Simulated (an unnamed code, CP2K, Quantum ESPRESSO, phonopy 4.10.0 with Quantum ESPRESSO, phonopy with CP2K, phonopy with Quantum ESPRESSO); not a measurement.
# AlH3 (Pm-3m): what a setting does to phonons from forces

Aim: how the phonons of AlH3 (Pm-3m) from displaced cells move with one setting, and at what cost.

Method: DFT LDA, scalar-relativistic, plane waves, JTH PAW pseudopotentials (first level), in Quantum ESPRESSO 7.5.

The structure was built from a prototype and need not be the compound's stable phase.

### Step 1. Starting point

The structure is cubic, space group Pm-3m (No. 221). The conventional cell has a = 3.754 Å, b = 3.754 Å, c = 3.754 Å, α = 90.00°, β = 90.00°, γ = 90.00°. Al has 6 H at 1.88 Å nearest. Nearest to H lie 2 Al at 1.88 Å. Farther neighbours are not listed.

Structure file:

```cif
data_structure
_symmetry_space_group_name_H-M 'Pm-3m'
_symmetry_Int_Tables_number 221
_cell_length_a 3.7539
_cell_length_b 3.7539
_cell_length_c 3.7539
_cell_angle_alpha 90.000
_cell_angle_beta 90.000
_cell_angle_gamma 90.000
_cell_volume 52.90
loop_
_atom_site_label
_atom_site_type_symbol
_atom_site_symmetry_multiplicity
_atom_site_Wyckoff_symbol
_atom_site_fract_x
_atom_site_fract_y
_atom_site_fract_z
_atom_site_occupancy
Al1 Al 1 a 0.00000 0.00000 0.00000 1
H1 H 3 d 0.50000 0.00000 0.00000 1
```

### Step 2. A probe with smearing

A cheap run with smearing and empty bands tells whether the crystal has a gap, which sets the smearing width and the k meshes later on.

This step: DFT LDA, scalar-relativistic, plane waves, PAW; PAW set soft_1 (unnamed code).

Input file input.yaml:

```yaml
crystal:
  lattice:
    - [3.7539, 0.0, 0.0]
    - [0.0, 3.7539, 0.0]
    - [0.0, 0.0, 3.7539]
  atoms:
    - { symbol: Al, position: [0.0, 0.0, 0.0] }
    - { symbol: H, position: [0.5, 0.0, 0.0] }
    - { symbol: H, position: [0.0, 0.5, 0.0] }
    - { symbol: H, position: [0.0, 0.0, 0.5] }
kpoints:
  mp_grid: { grid: [6, 6, 6] }
hamiltonian:
  xc: lda
  pseudopotentials: { kind: paw, paw: { folder: soft_1 }, xc_functional: pbe }
scf:
  occupations: { method: gaussian, width: 0.1 }
output:
  forces: true
  stress: true
  eigenvalues: true
```

The run is started by

```sh
$ dft run input.yaml --threads 4 --pin off --max-ram 9216MiB --backend cpu --events-out ev --progress --plain --runs-dir out
```

Numbers of over 12 decimals in the logs are rounded to 6 here.

The log of the run:

```text
Engine: dft, aarch64-unknown-linux-gnu
Pseudopotentials: kind: paw
Pseudopotential: Al, paw, valence charge 3, recommended cutoff 420 eV (normal), soft_1/Al.paw
Pseudopotential: H, paw, valence charge 1, recommended cutoff 420 eV (normal), soft_1/H.paw
Functional definition: SPW92
  exchange = slater_x
  correlation = pw_c
Crystal: 4 atoms, lattice volume = 52.899 Å³
Basis set: ecut = 420 eV, 1021 PW (Γ)
Bands: 7, of which v1, the nominal top of the filled ones, is band 3 counted from 1 (2 counted from 0)
Symmetry: 48 space group operations
Space group: Pm-3m (ITA 221), of the structure as read, at distance tolerance 3.8e-5 Å
k-points: 20 of 216
Non-local potential: Al, projectors of the file, l = 0: 2, l = 1: 2, l = 2: 1
Non-local potential: H, projectors of the file, l = 0: 2, l = 1: 1
PAW form: soft (Blöchl's): semilocal exchange-correlation on the pseudo side does not see the compensation charge
[...]
E_smearing   = -0.001009  (= −TS)
  E_closure    = -0.000000  (closes the sum)
  Σ components = -559.043518   (vs F -559.043518, Δ=0.00e0)
--- Forces (eV/Å), atoms counted from 1 ---
  atom   1  Al     0.00000000     0.00000000     0.00000000
  atom   2  H     -0.00000000    -0.00000000     0.00000000
  atom   3  H      0.00000000     0.00000000    -0.00000000
  atom   4  H      0.00000000     0.00000000     0.00000000
  max |Σ_I F_I| component: 8.49e-31 eV/Å
--- Stress (GPa, compression-positive) ---
      -11.033620       0.000000       0.000000
        0.000000     -11.033620       0.000000
        0.000000       0.000000     -11.033620
  P = ⅓ Tr σ = -11.0336 GPa (-110.336 kbar)
--- Band table (eV; the first three rows and the last of 20) ---
  k-point 0: bands = ["-8.3157", "-1.1059", "-1.1059", "3.4595", "3.4595", "3.4595", "7.1244"]
  k-point 1: bands = ["-8.0850", "-2.0297", "-1.0461", "3.6429", "3.6429", "4.0077", "8.1094"]
  k-point 2: bands = ["-7.4653", "-3.6302", "-0.9214", "4.0940", "4.0940", "5.1108", "8.4474"]
  k-point 19: bands = ["-3.5346", "-3.5346", "-3.5346", "-1.7411", "4.6233", "4.6233", "4.6233"]
[key lines of the parts left out:]
SCF converged after 6 iterations
Free energy (F): -559.043518 eV
Fermi energy:    -0.804777 eV
```

Elapsed: 0.76 s, on 4 threads of Arm Neoverse V2, shared host; peak memory 0.25 GiB; 1.2 s of CPU time.

Worked out from the results:

```
pressure          : -11.03 GPa
volume per atom   : 13.22 Å³
gap on the k-mesh : 0 eV
```

No gap opens on this mesh, so smearing is kept; the start stands at -11 GPa.

### Step 3. Relaxing the cell, Quantum ESPRESSO LDA

A level has its own equilibrium cell, which is sought here; levels that aren't relaxed below take the first one's cell. Plane waves with JTH PAW potentials: the basis doesn't move with the atoms and converges with the cutoff.

This step: DFT LDA, scalar-relativistic, plane waves, JTH PAW pseudopotentials (Quantum ESPRESSO 7.5).

Input file relax.py:

```python
import os
import numpy as np
from ase.io import read, write
from ase.calculators.espresso import Espresso, EspressoProfile
from ase.constraints import FixSymmetry
from ase.optimize import BFGS
from ase.filters import FrechetCellFilter

def calculator(label):
    return Espresso(profile=EspressoProfile(command='mpirun -n 4 pw.x -nk 4', pseudo_dir=os.path.abspath('pseudo')), directory=label,
                    pseudopotentials={'Al': 'Al.upf', 'H': 'H.upf'}, kpts=(12, 12, 12),
                    input_data=dict(ecutwfc=54.0, ecutrho=270.0, occupations='smearing', smearing='fd', degauss=0.00735, conv_thr=1e-10,
                                    mixing_beta=0.7, electron_maxstep=200, tprnfor=True, tstress=True, disk_io='none'))

atoms = read('POSCAR')
atoms.set_constraint(FixSymmetry(atoms, symprec=1e-3))
atoms.calc = calculator('relax')
opt = BFGS(FrechetCellFilter(atoms), trajectory='relax.traj')
if not opt.run(fmax=0.002, steps=80):
    raise RuntimeError('relaxation not converged')
print('cell', atoms.cell.cellpar().round(4), 'volume per atom', round(atoms.get_volume() / len(atoms), 4))
```

Input file POSCAR:

```
Al H 
 1.0000000000000000
     3.7538999999999998    0.0000000000000000    0.0000000000000000
     0.0000000000000000    3.7538999999999998    0.0000000000000000
     0.0000000000000000    0.0000000000000000    3.7538999999999998
 Al  H  
   1   3
Direct
  0.0000000000000000  0.0000000000000000  0.0000000000000000
  0.5000000000000000  0.0000000000000000  0.0000000000000000
  0.0000000000000000  0.5000000000000000  0.0000000000000000
  0.0000000000000000  0.0000000000000000  0.5000000000000000
```

The run is started by

```sh
$ python relax.py
```

The log of the run:

```text
[clock times left out]
Step          Energy          fmax
BFGS:    0     -557.914078        0.899061
BFGS:    1     -557.948269        0.877599
BFGS:    2     -558.364510        0.495652
BFGS:    3     -558.518998        0.000980
cell [ 3.3858  3.3858  3.3858 90.     90.     90.    ] volume per atom 9.7032
```

Step by step:

```
step  energy less that of the first step (eV)  volume (Å³)
   1                                   0.0000        52.90
   2                                  -0.0342        52.39
   3                                  -0.4504        45.09
   4                                  -0.6049        38.81
```

| conventional cell, symmetrised | before | after | change |
| --- | --- | --- | --- |
| a (Å) | 3.754 | 3.386 | -9.8 % |
| b (Å) | 3.754 | 3.386 | -9.8 % |
| c (Å) | 3.754 | 3.386 | -9.8 % |
| volume (Å³/atom) | 13.22 | 9.70 | -26.6 % |

The relaxed structure:

```xyz
4
Lattice="3.3858 0.0000 0.0000 0.0000 3.3858 0.0000 0.0000 0.0000 3.3858" Properties=species:S:1:pos:R:3 pbc="T T T"
Al    0.0000    0.0000    0.0000
H     1.6929    0.0000    0.0000
H     0.0000    1.6929    0.0000
H     0.0000    0.0000    1.6929
```

Worked out from the results:

```
volume per atom : 9.703 Å³
```

The cutoff is raised for this step, since the stress converges more slowly than the forces and a low one would shrink the cell.

### Step 4. Displaced cells, Quantum ESPRESSO LDA (own cell)

At the zone centre all cells move alike, so single atoms of the unit cell are moved, by 0.02 Å along the few directions that symmetry leaves unlike. A plane-wave run of another program serves as the yardstick of the series.

Input file forces.py:

```python
import os
import numpy as np
from ase.io import read, write
from ase.calculators.espresso import Espresso, EspressoProfile
from glob import glob

def calculator(label):
    return Espresso(profile=EspressoProfile(command='mpirun -n 4 pw.x -nk 4', pseudo_dir=os.path.abspath('pseudo')), directory=label,
                    pseudopotentials={'Al': 'Al.upf', 'H': 'H.upf'}, kpts=(12, 12, 12),
                    input_data=dict(ecutwfc=40.0, ecutrho=200.0, occupations='smearing', smearing='fd', degauss=0.00735, conv_thr=1e-10,
                                    mixing_beta=0.7, electron_maxstep=200, tprnfor=True, tstress=False, disk_io='none'))

forces = []
for name in sorted(glob('POSCAR-*')):
    atoms = read(name, format='vasp')
    atoms.calc = calculator(name.replace('POSCAR', 'disp'))
    forces.append(atoms.get_forces())
    print(name, 'energy', round(atoms.get_potential_energy(), 6), 'eV  largest force', round(float(abs(forces[-1]).max()), 5), 'eV/A', flush=True)
np.save('forces.npy', np.array(forces))
```

Input file POSCAR:

```
Al H 
 1.0000000000000000
     3.3857802000000001    0.0000000000000000    0.0000000000000000
     0.0000000000000000    3.3857802000000001    0.0000000000000000
     0.0000000000000000    0.0000000000000000    3.3857802000000001
 Al  H  
   1   3
Direct
  0.0000000000000000  0.0000000000000000  0.0000000000000000
  0.5000000000000000  0.0000000000000000  0.0000000000000000
  0.0000000000000000  0.5000000000000000  0.0000000000000000
  0.0000000000000000  0.0000000000000000  0.5000000000000000
```

Input file displace.py:

```python
import phonopy
from phonopy.interface.calculator import read_crystal_structure, write_supercells_with_displacements

cell, info = read_crystal_structure('POSCAR', interface_mode='vasp')
ph = phonopy.Phonopy(cell, supercell_matrix=[1, 1, 1], primitive_matrix='P')
ph.generate_displacements(distance=0.02)
write_supercells_with_displacements('vasp', ph.supercell, ph.supercells_with_displacements)
ph.save('phonopy_disp.yaml')
print(len(ph.supercells_with_displacements), 'displaced supercells of', len(ph.supercell), 'atoms')
```

The run is started by

```sh
$ python displace.py
$ python forces.py
```

The log of the run:

```text
POSCAR-001 energy -558.506406 eV  largest force 0.1982 eV/A
POSCAR-002 energy -558.506843 eV  largest force 0.18245 eV/A
```

The largest force components lie between 0.18 and 0.20 eV/Å. The forces are taken at 40 Ry, well under the cutoff of the relaxation, so they carry a larger basis error.

### Step 5. Force constants by phonopy, Quantum ESPRESSO LDA (own cell)

Forces over shifts give the constants, symmetry fills in the rest, and the drift of the forces is removed so that the acoustic modes vanish at Γ.

Input file phonons.py:

```python
import numpy as np
import phonopy

ph = phonopy.load('phonopy_disp.yaml', produce_fc=False, is_nac=False)
f = np.load('forces.npy')
ph.forces = f - f.mean(axis=1, keepdims=True)
ph.produce_force_constants()
ph.symmetrize_force_constants()
ph.run_qpoints([[0, 0, 0]])
print('THz', np.round(ph.qpoints.frequencies[0], 3))
ph.set_irreps([0, 0, 0], degeneracy_tolerance=0.05)
ph.show_irreps()
```

The run is started by

```sh
$ python phonons.py
```

The log of the run:

```text
THz [-0.    -0.     0.    14.442 14.442 14.442 16.86  16.86  16.86  57.322
 57.322 57.322]

-------------------------------
  Irreducible representations
-------------------------------
q-point: [0. 0. 0.]
Point group: m-3m
Point group at q-point: m-3m

Original rotation matrices:

     1         2         3         4         5         6
 --------  --------  --------  --------  --------  --------
  1  0  0  -1  0  0   0 -1  0   0  1  0  -1  0  0   1  0  0
  0  1  0   0 -1  0   1  0  0  -1  0  0   0 -1  0   0  1  0
  0  0  1   0  0 -1   0  0  1   0  0 -1   0  0  1   0  0 -1

     7         8         9        10        11        12
 --------  --------  --------  --------  --------  --------
  0  1  0   0 -1  0   1  0  0  -1  0  0   0 -1  0   0  1  0
 -1  0  0   1  0  0   0 -1  0   0  1  0  -1  0  0   1  0  0
  0  0  1   0  0 -1   0  0 -1   0  0  1   0  0 -1   0  0  1

    13        14        15        16        17        18
 --------  --------  --------  --------  --------  --------
 -1  0  0   1  0  0   0  1  0   0 -1  0   0  0  1   0  0 -1
  0  1  0   0 -1  0   1  0  0  -1  0  0   1  0  0  -1  0  0
  0  0 -1   0  0  1   0  0 -1   0  0  1   0  1  0   0 -1  0

    19        20        21        22        23        24
 --------  --------  --------  --------  --------  --------
  0  0  1   0  0 -1   0  0  1   0  0 -1   0  0  1   0  0 -1
  0 -1  0   0  1  0  -1  0  0   1  0  0   0  1  0   0 -1  0
  1  0  0  -1  0  0   0 -1  0   0  1  0  -1  0  0   1  0  0

    25        26        27        28        29        30
 --------  --------  --------  --------  --------  --------
  0  0 -1   0  0  1   0  0 -1   0  0  1   0  0 -1   0  0  1
  1  0  0  -1  0  0   0 -1  0   0  1  0  -1  0  0   1  0  0
  0 -1  0   0  1  0  -1  0  0   1  0  0   0  1  0   0 -1  0

    31        32        33        34        35        36
 --------  --------  --------  --------  --------  --------
  0  0 -1   0  0  1   0  1  0   0 -1  0   1  0  0  -1  0  0
[...]
37        38        39        40        41        42
 --------  --------  --------  --------  --------  --------
[...]
43        44        45        46        47        48
 --------  --------  --------  --------  --------  --------
[...]
Transformation matrix:

 1.000  0.000  0.000
 0.000  1.000  0.000
 0.000  0.000  1.000

Rotation matrices after transformation matrix:

     E         i        C4        S4       C4^2       sgh
 --------  --------  --------  --------  --------  --------
[...]
C4        S4       C4^2       sgh       C2        sgd
 --------  --------  --------  --------  --------  --------
[...]
C4^2       sgh       C2        sgd       C3        S6
 --------  --------  --------  --------  --------  --------
[...]
C2        sgd       C3        S6        C4        S4
 --------  --------  --------  --------  --------  --------
[...]
C3        S6        C2        sgd       C3        S6
 --------  --------  --------  --------  --------  --------
[...]
C4        S4        C3        S6        C4        S4
 --------  --------  --------  --------  --------  --------
[...]
0  1  0   0 -1  0   0  0  1   0  0 -1   0  0  1   0  0 -1
  1  0  0  -1  0  0   1  0  0  -1  0  0   0 -1  0   0  1  0

    C3        S6        C2        sgd       C3        S6
 --------  --------  --------  --------  --------  --------
  0 -1  0   0  1  0  -1  0  0   1  0  0   0 -1  0   0  1  0
  0  0  1   0  0 -1   0  0  1   0  0 -1   0  0 -1   0  0  1
 -1  0  0   1  0  0   0  1  0   0 -1  0   1  0  0  -1  0  0

    C2        sgd       C3        S6        C4        S4
 --------  --------  --------  --------  --------  --------
 -1  0  0   1  0  0   0  1  0   0 -1  0   1  0  0  -1  0  0
  0  0 -1   0  0  1   0  0 -1   0  0  1   0  0 -1   0  0  1
  0 -1  0   0  1  0  -1  0  0   1  0  0   0  1  0   0 -1  0

Character table:

  1 (  -0.000): T1u
    ( 3,   0.0) ( 3, 180.0) ( 1,   0.0) ( 1, 180.0) ( 1, 180.0) ( 1,   0.0)
    ( 1,   0.0) ( 1, 180.0) ( 1, 180.0) ( 1,   0.0) ( 1, 180.0) ( 1,   0.0)
    ( 1, 180.0) ( 1,   0.0) ( 1, 180.0) ( 1,   0.0) ( 0,   0.0) ( 0,   0.0)
    ( 1, 180.0) ( 1,   0.0) ( 0,   0.0) ( 0,   0.0) ( 1,   0.0) ( 1, 180.0)
    ( 0,   0.0) ( 0,   0.0) ( 1, 180.0) ( 1,   0.0) ( 0,   0.0) ( 0,   0.0)
    ( 1,   0.0) ( 1, 180.0) ( 0,   0.0) ( 0,   0.0) ( 1,   0.0) ( 1, 180.0)
    ( 0,   0.0) ( 0,   0.0) ( 1, 180.0) ( 1,   0.0) ( 0,   0.0) ( 0,   0.0)
    ( 1, 180.0) ( 1,   0.0) ( 0,   0.0) ( 0,   0.0) ( 1,   0.0) ( 1, 180.0)

  4 (  14.442): T1u
    ( 3,   0.0) ( 3, 180.0) ( 1,   0.0) ( 1, 180.0) ( 1, 180.0) ( 1,   0.0)
    ( 1,   0.0) ( 1, 180.0) ( 1, 180.0) ( 1,   0.0) ( 1, 180.0) ( 1,   0.0)
    ( 1, 180.0) ( 1,   0.0) ( 1, 180.0) ( 1,   0.0) ( 0,   0.0) ( 0,   0.0)
    ( 1, 180.0) ( 1,   0.0) ( 0,   0.0) ( 0,   0.0) ( 1,   0.0) ( 1, 180.0)
    ( 0,   0.0) ( 0,   0.0) ( 1, 180.0) ( 1,   0.0) ( 0,   0.0) ( 0,   0.0)
    ( 1,   0.0) ( 1, 180.0) ( 0,   0.0) ( 0,   0.0) ( 1,   0.0) ( 1, 180.0)
    ( 0,   0.0) ( 0,   0.0) ( 1, 180.0) ( 1,   0.0) ( 0,   0.0) ( 0,   0.0)
    ( 1, 180.0) ( 1,   0.0) ( 0,   0.0) ( 0,   0.0) ( 1,   0.0) ( 1, 180.0)

  7 (  16.860): T2u
[...]
10 (  57.322): T1u
    ( 3,   0.0) ( 3, 180.0) ( 1,   0.0) ( 1, 180.0) ( 1, 180.0) ( 1,   0.0)
    ( 1,   0.0) ( 1, 180.0) ( 1, 180.0) ( 1,   0.0) ( 1, 180.0) ( 1,   0.0)
    ( 1, 180.0) ( 1,   0.0) ( 1, 180.0) ( 1,   0.0) ( 0,   0.0) ( 0,   0.0)
    ( 1, 180.0) ( 1,   0.0) ( 0,   0.0) ( 0,   0.0) ( 1,   0.0) ( 1, 180.0)
    ( 0,   0.0) ( 0,   0.0) ( 1, 180.0) ( 1,   0.0) ( 0,   0.0) ( 0,   0.0)
    ( 1,   0.0) ( 1, 180.0) ( 0,   0.0) ( 0,   0.0) ( 1,   0.0) ( 1, 180.0)
    ( 0,   0.0) ( 0,   0.0) ( 1, 180.0) ( 1,   0.0) ( 0,   0.0) ( 0,   0.0)
    ( 1, 180.0) ( 1,   0.0) ( 0,   0.0) ( 0,   0.0) ( 1,   0.0) ( 1, 180.0)
```

Worked out from the results:

```
highest optical zone-centre mode (no LO-TO term) : 1912 cm⁻¹
lowest optical zone-centre mode                  : 481.7 cm⁻¹
```

No LO-TO term; unit eigenvectors of the mass-weighted matrix. The modes at Γ (shares of kinetic energy by element, %):

```
mode  frequency (cm⁻¹)  symmetry  Al %  H %
   1               0.0       T1u    90   10
   2               0.0       T1u    90   10
   3               0.0       T1u    90   10
   4             481.7       T1u     8   92
   5             481.7       T1u     8   92
   6             481.7       T1u     8   92
   7             562.4       T2u     0  100
   8             562.4       T2u     0  100
   9             562.4       T2u     0  100
  10            1912.0       T1u     2   98
  11            1912.0       T1u     2   98
  12            1912.0       T1u     2   98
```

Displacements in mode 4 (481.7 cm⁻¹), the largest set to 1:
```
Al1 -0.08 -0.01 -0.01
H2   0.18  0.14  0.12
H3   1.00  0.03  0.12
H4   1.00  0.14  0.02
```

Displacements in mode 8 (562.4 cm⁻¹), the largest set to 1:
```
Al1  0.00  0.00  0.00
H2   0.00  0.00  1.00
H3  -0.22  0.00 -1.00
H4   0.22  0.00  0.00
```

The lowest optical mode at Γ lies at 482 cm⁻¹.

### Step 6. Forces on displaced atoms, cutoff 900 Ry

The cutoff sets the plane-wave basis or, with atomic orbitals, the real-space grid on which the energy ripples as atoms move; second derivatives magnify both errors, so it is scanned. Gaussian orbitals (DZVP-MOLOPT-SR-GTH) carry the states and a plane-wave grid the density; both limit the forces.

This step: DFT LDA, Gaussian and plane waves, DZVP-MOLOPT-SR-GTH basis, GTH pseudopotentials (CP2K 2026.2).

Input file forces.py:

```python
import os
import numpy as np
from ase.io import read, write
from ase.units import Rydberg
from ase.calculators.cp2k import CP2K
from glob import glob

INP = '''&FORCE_EVAL
 &DFT
  &XC
   &XC_FUNCTIONAL PADE
   &END
  &END
  &MGRID
   REL_CUTOFF 60
  &END
  &QS
   EPS_DEFAULT 1E-12
  &END
  &KPOINTS
   SCHEME MONKHORST-PACK 12 12 12
   GAMMA_CENTERED T
  &END
  &SCF
   EPS_SCF 2E-8
   SCF_GUESS ATOMIC
   ADDED_MOS 8
   &DIAGONALIZATION
   &END
   &MIXING
    METHOD BROYDEN_MIXING
    ALPHA 0.2
    NBUFFER 10
   &END
   &SMEAR
    METHOD FERMI_DIRAC
    ELECTRONIC_TEMPERATURE 1160
   &END
  &END
 &END
&END'''

def calculator(label):
    return CP2K(command='mpirun -n 4 cp2k.psmp -s', label=label, xc=None, basis_set='DZVP-MOLOPT-SR-GTH', basis_set_file='BASIS_MOLOPT',
                potential_file='GTH_POTENTIALS', pseudo_potential='GTH-PADE', cutoff=900 * Rydberg, max_scf=200,
                stress_tensor=False, print_level='MEDIUM', inp=INP)

forces = []
for name in sorted(glob('POSCAR-*')):
    atoms = read(name, format='vasp')
    atoms.calc = calculator(name.replace('POSCAR', 'disp'))
    forces.append(atoms.get_forces())
    print(name, 'energy', round(atoms.get_potential_energy(), 6), 'eV  largest force', round(float(abs(forces[-1]).max()), 5), 'eV/A', flush=True)
    atoms.calc.close()
np.save('forces.npy', np.array(forces))
```

POSCAR is that of step 4.

displace.py is that of step 4.

The run is started by

```sh
$ python displace.py
$ python forces.py
```

The log of the run:

```text
POSCAR-001 energy -103.636976 eV  largest force 0.18924 eV/A
POSCAR-002 energy -103.637412 eV  largest force 0.17636 eV/A
```

The largest force components lie between 0.18 and 0.19 eV/Å.

(Part 1 of 3 ends here.)

[Host names and launcher messages were left out of these logs when they were recorded.]

[Logs are printed without paths, hosts, clocks, repeated set-up lines and the standing remarks that a program may print on its own settings, such as how far it seeks lower states.]

[Hosts, paths, dates, database ids (printed as entryN), source tags and the programs' standing remarks are cut or masked in the printed files.]
